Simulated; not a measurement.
# Calculated records

## Vibrations at V_Al-H4 in AlP (F-43m)

The cell holds 67 atoms: 31 Al, 32 P and 4 H. Cell: a = 11.014 Å, b = 11.014 Å, c = 11.014 Å, α = 90.0°, β = 90.0°, γ = 90.0°. It derives from AlP (space group F-43m). Nearest the centre at fractional (0.500, 0.500, 0.500): H65 at 1.21 Å, H64 at 1.22 Å, H66 at 1.22 Å, H67 at 1.25 Å, P31 at 2.63 Å, P8 at 2.63 Å, P46 at 2.64 Å, P53 at 2.67 Å.

| Item | Value |
| --- | --- |
| method | plane-wave PAW DFT, PBE; finite-displacement force constants among the atoms nearest to a defect, the others at rest |
| program | unnamed code |
| settings | cutoff 420 eV, 1×1×1 k-mesh, smearing width 0.01 eV, host energy dense -647.222 eV/atom, host miss at planned k 0.0498589 eV/atom, planned k 1x1x1 Gamma-centred, sites displaced 14, cell from the host's, relaxed in a run of its own |
| cost | 1 run, 11 min in all on 4 threads of Arm Neoverse V2, shared host (the runs of this entry) |
| notes | The run is spin-polarised, with a total moment of 1.00 μB a cell (absolute 1.18). One k-point samples the zone, so gaps and level spacings can miss the band edges. Limits: harmonic modes at zero temperature, the far atoms held, one cell of 67 atoms sampled at the zone centre, and PBE’s own bond lengths, which move frequencies by a few per cent. |
| atoms displaced | 14 |
| highest modes | 2411, 2398, 2397, 2390 cm⁻¹ |
| highest mode lies on | 4 H atoms, share 0.97 |

The highest mode among the displaced atoms lies at 2411 cm⁻¹, with a share of 0.97 on 4 H atoms. More than 3 % above the host's highest zone-centre mode (482 cm⁻¹, from a linear-response run of the host's unit cell, which may be at another functional or a lower cutoff, so it is good to some per cent) lie 2411 cm⁻¹ (4 H atoms), 2398 cm⁻¹ (3 H atoms), 2397 cm⁻¹ (3 H atoms), 2390 cm⁻¹ (H67), 607 cm⁻¹ (3 H atoms), 603 cm⁻¹ (4 H atoms) and 6 more. A mode above the host's spectrum can't spread into the crystal, and holding atoms can only lower the highest mode, so that one is local unless the host has higher modes off the zone centre.

[Hosts, paths, dates, database ids (printed as entryN), source tags and the programs' standing remarks are cut or masked in the printed files.]
